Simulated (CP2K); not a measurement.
## Core excitations of butanone

Aim: the absorption lines of gas-phase butanone (C K edge), atom by atom, and how they depend on functional, basis and the core-level correction.

Program: CP2K 2026.2. Level of theory: linear-response TDDFT with core-valence separation, all-electron GAPW. Results are calculated unless marked as measured.

**1. The structure**

Bond lengths: C1–C2 1.515 Å, C2–C3 1.513 Å, C3–C4 1.506 Å, C3–O5 1.231 Å, C1–H6 1.094 Å, C1–H7 1.095 Å, C1–H8 1.095 Å, C2–H9 1.096 Å, C2–H10 1.095 Å, C4–H11 1.092 Å, C4–H12 1.093 Å, C4–H13 1.094 Å. Angles: C1–C2–C3 111.3°, C1–C2–H9 110.1°, C1–C2–H10 111.0°, C3–C2–H9 108.3°, C3–C2–H10 109.0°, H9–C2–H10 107.1°, C2–C1–H6 110.4°, C2–C1–H7 111.3°, C2–C1–H8 111.0°, H6–C1–H7 108.1°, H6–C1–H8 108.3°, H7–C1–H8 107.7°, C2–C3–C4 117.3°, C2–C3–O5 121.3°.

**2. Geometry**

The start structure is a rough guess, built from the bonding pattern.

Input file run.inp:

```
&GLOBAL
  PROJECT mol
  RUN_TYPE GEO_OPT
  PRINT_LEVEL LOW
  PREFERRED_DIAG_LIBRARY SCALAPACK
&END GLOBAL
&MOTION
  &GEO_OPT
    OPTIMIZER BFGS
    MAX_ITER 60
    MAX_FORCE 6.0E-4
    MAX_DR 6.0E-3
    RMS_DR 3.0E-3
  &END GEO_OPT
&END MOTION
&FORCE_EVAL
  &DFT
    BASIS_SET_FILE_NAME BASIS_MOLOPT_UZH
    POTENTIAL_FILE_NAME POTENTIAL_UZH
    CHARGE 0
    &MGRID
      CUTOFF 320
      REL_CUTOFF 40
    &END MGRID
    &SCF
      EPS_SCF 1.0E-6
      MAX_SCF 60
    &END SCF
    &XC
      &XC_FUNCTIONAL PBE
      &END XC_FUNCTIONAL
    &END XC
  &END DFT
  &SUBSYS
    &CELL
      ABC 13 13 13
      PERIODIC XYZ
    &END CELL
    &TOPOLOGY
      &CENTER_COORDINATES
      &END CENTER_COORDINATES
    &END TOPOLOGY
    &COORD
      C     1.550700    0.277300   -0.372400
      C     0.633200   -0.657900    0.389100
      C    -0.770700   -0.628500   -0.174500
      C    -1.636100    0.550600    0.185500
      O    -1.180100   -1.519200   -0.918900
      H     2.573600    0.201900    0.008800
      H     1.227500    1.318500   -0.273200
      H     1.562300    0.032900   -1.439800
      H     1.007200   -1.685900    0.326600
      H     0.596300   -0.393400    1.451000
      H    -1.241800    1.456700   -0.279600
      H    -1.667500    0.666300    1.271800
      H    -2.654800    0.380700   -0.174400
    &END COORD
    &KIND C
      BASIS_SET TZV2P-MOLOPT-PBE-GTH-q4
      POTENTIAL GTH-PBE-q4
    &END KIND
    &KIND O
      BASIS_SET TZV2P-MOLOPT-PBE-GTH-q6
      POTENTIAL GTH-PBE-q6
    &END KIND
    &KIND H
      BASIS_SET TZV2P-MOLOPT-PBE-GTH-q1
      POTENTIAL GTH-PBE-q1
    &END KIND
  &END SUBSYS
&END FORCE_EVAL
```

On the command line:

```bash
OMP_NUM_THREADS=2 cp2k.psmp -i run.inp -o run.out
```

Numbers of over 12 decimals in the logs are rounded to 6 here.

Output:

```text
 [... set-up and first SCF ...]
    15 DIIS/Diag.  0.54E-06    0.8     0.00000041       -43.5395069373 -1.83E-12
  *** SCF run converged in    15 steps ***
  Electronic density on regular grids:        -30.0000000337       -0.0000000337
  Core density on regular grids:               29.9999999980       -0.0000000020
  Total charge density on r-space grids:       -0.0000000357
  Total charge density g-space grids:          -0.0000000357
  Overlap energy of the core charge distribution:               2.60325e-06
[...]
Total charge density on r-space grids:        0.0000000562
  Total charge density g-space grids:           0.0000000562
  Overlap energy of the core charge distribution:               2.34671e-06
  Self energy of the core charge distribution:               -106.118959
  Core Hamiltonian energy:                                     32.509364
  Hartree energy:                                              43.396119
  Exchange-correlation energy:                                -13.327627
  Total energy:                                               -43.541101
 ENERGY| Total FORCE_EVAL ( QS ) energy [hartree]            -43.541101
```

Elapsed: 4.2 min, on 2 threads of Arm Neoverse V2, shared host; peak memory 1.2 GiB.

The optimisation converged. Bond lengths (Å): C1–C2 1.539, C2–C3 1.523, C3–C4 1.517, C3–O5 1.227, C–H 1.095 to 1.102.

**3. C K edge, PBEh(45%), aug-cc-pVDZ**

One atom of each bonding pattern is excited: C1 (bonded to C and 3 H), C2 (bonded to 2 C and 2 H), C3 (bonded to 2 C and O) and C4 (bonded to C and 3 H).

Input file run.inp:

```
&GLOBAL
  PROJECT mol
  RUN_TYPE ENERGY
  PRINT_LEVEL LOW
  PREFERRED_DIAG_LIBRARY SCALAPACK
&END GLOBAL
&FORCE_EVAL
  &DFT
    BASIS_SET_FILE_NAME EMSL_BASIS_SETS
    POTENTIAL_FILE_NAME POTENTIAL
    AUTO_BASIS RI_XAS MEDIUM
    CHARGE 0
    &MGRID
      CUTOFF 300
      REL_CUTOFF 50
      NGRIDS 5
    &END MGRID
    &QS
      METHOD GAPW
    &END QS
    &POISSON
      PERIODIC NONE
      PSOLVER WAVELET
    &END POISSON
    &SCF
      SCF_GUESS ATOMIC
      EPS_SCF 1.0E-07
      MAX_SCF 60
    &END SCF
    &XC
      &XC_FUNCTIONAL
        &HYB_GGA_XC_PBEH
          _BETA 0.45
        &END HYB_GGA_XC_PBEH
      &END XC_FUNCTIONAL
      &HF
        FRACTION 0.45
        &MEMORY
          MAX_MEMORY 6000
        &END MEMORY
      &END HF
    &END XC
    &XAS_TDP
      &DONOR_STATES
        DEFINE_EXCITED BY_INDEX
        ATOM_LIST 1 2 3 4
        STATE_TYPES 1s 1s 1s 1s
        N_SEARCH 5
        LOCALIZE
      &END DONOR_STATES
      TAMM_DANCOFF T
      N_EXCITED 30
      GRID C 150 200
      &KERNEL
        RI_REGION 3
        &XC_FUNCTIONAL
          &HYB_GGA_XC_PBEH
            _BETA 0.45
          &END HYB_GGA_XC_PBEH
        &END XC_FUNCTIONAL
        &EXACT_EXCHANGE
          FRACTION 0.45
        &END EXACT_EXCHANGE
      &END KERNEL
    &END XAS_TDP
    &LOCALIZE
    &END LOCALIZE
  &END DFT
  &SUBSYS
    &CELL
      ABC 14 14 14
      PERIODIC NONE
    &END CELL
    &TOPOLOGY
      &CENTER_COORDINATES
      &END CENTER_COORDINATES
    &END TOPOLOGY
    &COORD
      C     1.573933    0.276887   -0.387886
      C     0.626617   -0.667083    0.373358
      C    -0.789412   -0.635057   -0.185106
      C    -1.655811    0.550785    0.194292
      O    -1.210154   -1.531063   -0.910724
      H     2.588390    0.218736    0.027859
      H     1.248055    1.323842   -0.322523
      H     1.627683    0.002647   -1.449906
      H     0.986314   -1.701267    0.300107
      H     0.603033   -0.383146    1.437289
      H    -1.136088    1.501481    0.001883
      H    -1.859988    0.519447    1.276739
      H    -2.602572    0.523790   -0.355381
    &END COORD
    &KIND C
      BASIS_SET aug-cc-pVDZ
      POTENTIAL ALL
    &END KIND
    &KIND O
      BASIS_SET aug-cc-pVDZ
      POTENTIAL ALL
    &END KIND
    &KIND H
      BASIS_SET aug-cc-pVDZ
      POTENTIAL ALL
    &END KIND
  &END SUBSYS
&END FORCE_EVAL
```

Output:

```text
[banner, memory and clock lines left out]
 [... set-up lines ...]
 [... banner ...]
 TOTAL NUMBERS AND MAXIMUM NUMBERS
  Total number of            - Atomic kinds:                                   3
                             - Atoms:                                         13
                             - Shell sets:                                    80
                             - Shells:                                        85
                             - Primitive Cartesian functions:                141
                             - Cartesian basis functions:                    197
                             - Spherical basis functions:                    187
  Maximum angular momentum of the orbital basis functions:                     2
 SCF PARAMETERS         Density guess:                                    ATOMIC
                        max_scf:                                              60
                        max_scf_history:                                       0
                        max_diis:                                              4
                        eps_scf:                                        1.00E-07
                        eps_scf_history:                                0.00E+00
                        eps_diis:                                       1.00E-01
                        eps_eigval:                                     1.00E-05
                        level_shift [a.u.]:                             0.000000
                        Mixing method:                           DIRECT_P_MIXING
                        No outer SCF
 Extrapolation method: initial_guess
 Number of electrons:                                                         40
 Number of occupied orbitals:                                                 20
 Number of molecular orbitals:                                                20
 Number of orbital functions:                                                187
 Number of independent orbital functions:                                    187
 SCF WAVEFUNCTION OPTIMIZATION
  Step     Update method      Time    Convergence         Total energy    Change
     1 P_Mix/Diag. 0.40E+00   11.9     0.47904737      -233.3752140305 -2.33E+02
     2 P_Mix/Diag. 0.40E+00    2.7     0.30879133      -232.7260546042  6.49E-01
     3 P_Mix/Diag. 0.40E+00    2.7     0.19056203      -232.4582786954  2.68E-01
     4 P_Mix/Diag. 0.40E+00    2.7     0.11869104      -232.3448340119  1.13E-01
     5 P_Mix/Diag. 0.40E+00    2.7     0.07854791      -232.2943397909  5.05E-02
     6 DIIS/Diag.  0.35E-02    2.7     0.05939710      -232.2705574106  2.38E-02
     7 DIIS/Diag.  0.14E-02    2.6     0.00068805      -232.2445786032  2.60E-02
     8 DIIS/Diag.  0.96E-03    2.6     0.00254687      -232.2445814192 -2.82E-06
     9 DIIS/Diag.  0.86E-03    2.6     0.00065384      -232.2445838715 -2.45E-06
    10 DIIS/Diag.  0.40E-03    2.7     0.00036585      -232.2445842620 -3.91E-07
    11 DIIS/Diag.  0.30E-04    2.6     0.00002239      -232.2445843716 -1.10E-07
    12 DIIS/Diag.  0.87E-05    2.6     0.00000702      -232.2445843735 -1.92E-09
    13 DIIS/Diag.  0.35E-05    2.7     0.00000200      -232.2445843737 -1.55E-10
    14 DIIS/Diag.  0.30E-05    2.7     0.00000217      -232.2445843737 -1.03E-11
    15 DIIS/Diag.  0.15E-05    2.7     0.00000085      -232.2445843737 -3.35E-12
    16 DIIS/Diag.  0.52E-06    2.7     0.00000028      -232.2445843737 -9.66E-13
    17 DIIS/Diag.  0.15E-06    2.7     0.00000008      -232.2445843737 -8.53E-14
  *** SCF run converged in    17 steps ***
  Electronic density on regular grids:        -30.6521219667        9.3478780333
  Core density on regular grids:               40.0000000000       -0.0000000000
  Hard and soft densities (Lebedev):         -203.7736715089     -194.4257930771
  Total Rho_soft + Rho1_hard - Rho1_soft      -40.0000003985
  Total charge density (r-space):              -0.0000003985
  Total Rho_soft + Rho0_soft (g-space):        -0.0000004707
  Overlap energy of the core charge distribution:               7.00322e-06
  Self energy of the core charge distribution:               -200.644898
  Core Hamiltonian energy:                                    -31.939687
  Hartree energy:                                              73.186679
  Exchange-correlation energy:                                 -8.111736
  Hartree-Fock Exchange energy:                               -14.293338
  GAPW| Exc from hard and soft atomic rho1:                   -10.591324
  GAPW| local Eh = 1 center integrals:                        -39.850287
  Total energy:                                              -232.244584
  !===========================================================================!
  !                              XAS TDP                                      !
  !    Starting TDDFPT driven X-rays absorption spectroscopy calculations     !
  !===========================================================================!
  # Create and initialize the XAS_TDP environment
 LOCALIZE| The spread relative to a set of orbitals is computed
 LOCALIZE| Orbitals to be localized: Those with index between          1 and        5
 LOCALIZE| Spread defined by the Berry phase operator
 LOCALIZE| Optimal unitary transformation generated by Jacobi algorithm
  XAS_TDP| Reference calculation: Restricted Closed-Shell Kohn-Sham
  XAS_TDP| Tamm-Dancoff Approximation (TDA): On
  XAS_TDP| Transition Dipole Representation: VELOCITY
  XAS_TDP| EPS_PGF_XAS: 1.0E-05 (= EPS_PGF_ORB)
  XAS_TDP| EPS_FILTER: 1.0E-10
  XAS_TDP| Radial Grid(s) Info: Kind,  na,  nr
                                   C, 150, 200
  XAS_TDP| RI Region's Radius:  3.00 Ang
  XAS_TDP| XC Kernel Functional(s) used for the kernel:
 [... set-up lines ...]
  XAS_TDP| Exact Exchange Kernel: Yes
  EXACT_EXCHANGE| Scale: 0.450
  EXACT_EXCHANGE| Potential : Coulomb
  EXACT_EXCHANGE| EPS_SCREENING: 1.0E-08
  XAS_TDP| Overlap matrix occupation:  1.00
  # Localizing core orbitals for better identification
    Spread Functional     sum_in -w_i ln(|z_in|^2)    sum_in w_i(1-|z_in|^2)
                          sum_in w_i(1-|z_in|^2)/n
    Initial Spread (Berry) :                 0.4654627043        0.4650364436
                                             0.0930072887
    Localization by iterative Jacobi rotation
    Localization  for spin   1 converged in      2 iterations
    Spread Functional     sum_in -w_i ln(|z_in|^2)    sum_in w_i(1-|z_in|^2)
                          sum_in w_i(1-|z_in|^2)/n
    Total Spread (Berry) :                   0.4471795125        0.4467885936
                                             0.0893577187
  # Diagonalize localized MOs wrt the KS matrix in the subspace of each excited
    atom for better donor state identification.
  # Assign the relevant subset of the    5  lowest energy MOs to excited atoms
                    Associated    Associated        Distance to   MO spread (Ang^2)
  Spin  MO index    atom index     atom kind    MO center (Ang)   -w_i ln(|z_ij|^2)
     1         2             3             C          9.483E-05           2.755E-02
     1         3             2             C          1.141E-05           2.756E-02
     1         4             4             C          2.129E-05           2.757E-02
     1         5             1             C          5.307E-06           2.756E-02
  # Integrating the xc kernel on the atomic grids ...
      Excited atom, natoms in RI_REGION:
                 1                    9
                 2                   12
                 3                   12
                 4                    8
  # Computing the RI 3-center Coulomb integrals ...
  # Computing the RI 3-center Exchange integrals for batch    1(/   2) of 2 atoms of kind: C
  # Start of calculations for donor state of type 1s for atom   2 of kind C
    The following localized MO(s) have been associated with the donor state(s)
    based on the overlap with the components of a minimal STO basis:
                                             Spin   MO index     overlap(sum)
                                                1          3          0.98911
    The next best overlap for spin 1 is 0.00000 for MO with index    1
    Mulliken population analysis retricted to the associated MO(s) yields:
                                                  Spin  MO index     charge
                                                     1         3      0.989
    Calculations done:
    First singlet XAS excitation energy (eV):                283.028714
  # Start of calculations for donor state of type 1s for atom   3 of kind C
    The following localized MO(s) have been associated with the donor state(s)
    based on the overlap with the components of a minimal STO basis:
                                             Spin   MO index     overlap(sum)
                                                1          2          0.99070
    The next best overlap for spin 1 is 0.00000 for MO with index    1
    Mulliken population analysis retricted to the associated MO(s) yields:
                                                  Spin  MO index     charge
                                                     1         2      0.990
    Calculations done:
    First singlet XAS excitation energy (eV):                281.875231
  # Computing the RI 3-center Exchange integrals for batch    2(/   2) of 2 atoms of kind: C
  # Start of calculations for donor state of type 1s for atom   1 of kind C
    The following localized MO(s) have been associated with the donor state(s)
    based on the overlap with the components of a minimal STO basis:
                                             Spin   MO index     overlap(sum)
                                                1          5          0.99117
    The next best overlap for spin 1 is 0.00000 for MO with index    1
    Mulliken population analysis retricted to the associated MO(s) yields:
                                                  Spin  MO index     charge
                                                     1         5      0.991
    Calculations done:
    First singlet XAS excitation energy (eV):                283.618984
  # Start of calculations for donor state of type 1s for atom   4 of kind C
    The following localized MO(s) have been associated with the donor state(s)
    based on the overlap with the components of a minimal STO basis:
                                             Spin   MO index     overlap(sum)
                                                1          4          0.99069
    The next best overlap for spin 1 is 0.00000 for MO with index    1
    Mulliken population analysis retricted to the associated MO(s) yields:
                                                  Spin  MO index     charge
                                                     1         4      0.990
    Calculations done:
    First singlet XAS excitation energy (eV):                282.915147
  !===========================================================================!
  !     End of TDDFPT driven X-rays absorption spectroscopy calculations      !
  !===========================================================================!
 ENERGY| Total FORCE_EVAL ( QS ) energy [hartree]           -232.244584
```

Wall time 71 s (2 threads); peak memory 2.2 GiB; 2.2 min of CPU time.

187 basis functions. The leading line of an atom is its first one with 35 % of the strongest within 2.5 eV of its lowest line over the strength cut. The first lines with a strength over 0.0015, states within 0.01 eV together:

```csv
atom,energy (eV),states,"strength, one atom"
C1 (bonded to C and 3 H),283.62,1,0.0029
,283.92,1,0.0134
,284.65,1,0.0198
,284.74,1,0.0136
,285.04,1,0.0076
,285.68,1,0.0038
,285.81,1,0.0053
C2 (bonded to 2 C and 2 H),284.14,1,0.0098
,284.78,1,0.0193
,285.02,1,0.0026
,285.37,1,0.0038
,285.88,1,0.0069
,285.96,1,0.0031
,286.72,1,0.0110
C3 (bonded to 2 C and O),281.88,1,0.0717
,288.18,1,0.0056
,288.45,1,0.0026
,288.75,1,0.0019
,289.21,1,0.0031
,289.39,1,0.0032
,289.48,1,0.0069
C4 (bonded to C and 3 H),283.84,1,0.0064
,284.65,1,0.0207
,284.85,1,0.0191
,285.32,1,0.0031
,285.75,1,0.0069
,285.93,1,0.0053
,286.24,1,0.0030
```

On this uncorrected scale the thresholds (GW2X ionisation energy less its shift, from the run below) lie at C1 286.1, C2 286.2, C3 288.5 and C4 286.1 eV; lines above them are discretised continuum.

Broadened with Gaussians of full width 0.5 eV, alike atoms added (oscillator strength per eV; rows of zeros left out):

```csv
E (eV),sum,C1,C2,C3
281.25,0.002,0.000,0.000,0.002
281.50,0.029,0.000,0.000,0.029
281.75,0.113,0.000,0.000,0.113
282.00,0.113,0.000,0.000,0.113
282.25,0.029,0.000,0.000,0.029
282.50,0.002,0.000,0.000,0.002
282.75,0.001,0.000,0.001,0.000
283.00,0.002,0.000,0.001,0.000
283.25,0.003,0.001,0.001,0.000
283.50,0.012,0.008,0.000,0.000
283.75,0.037,0.023,0.003,0.000
284.00,0.049,0.025,0.015,0.000
284.25,0.043,0.016,0.018,0.000
284.50,0.103,0.044,0.020,0.000
284.75,0.168,0.064,0.038,0.000
285.00,0.104,0.036,0.028,0.000
285.25,0.039,0.012,0.012,0.000
285.50,0.034,0.010,0.010,0.000
285.75,0.058,0.018,0.016,0.000
286.00,0.055,0.017,0.018,0.000
286.25,0.041,0.015,0.011,0.000
286.50,0.060,0.018,0.018,0.000
286.75,0.094,0.024,0.039,0.000
287.00,0.108,0.033,0.049,0.000
287.25,0.098,0.034,0.037,0.001
287.50,0.091,0.030,0.029,0.002
287.75,0.081,0.022,0.031,0.004
288.00,0.072,0.013,0.027,0.009
288.25,0.078,0.017,0.025,0.014
288.50,0.069,0.022,0.025,0.011
288.75,0.055,0.015,0.023,0.007
289.00,0.063,0.013,0.021,0.008
289.25,0.073,0.018,0.016,0.018
289.50,0.062,0.013,0.015,0.024
289.75,0.047,0.004,0.015,0.019
```

[end of part 1 of 2]

[Banner, clock and machine lines of the logs are left out without a mark of their own.]

[Logs are printed without paths, hosts, clocks, repeated set-up lines and the standing remarks that a program may print on its own settings, such as how far it seeks lower states.]

[Hosts, paths, dates, database ids (printed as entryN), source tags and the programs' standing remarks are cut or masked in the printed files.]
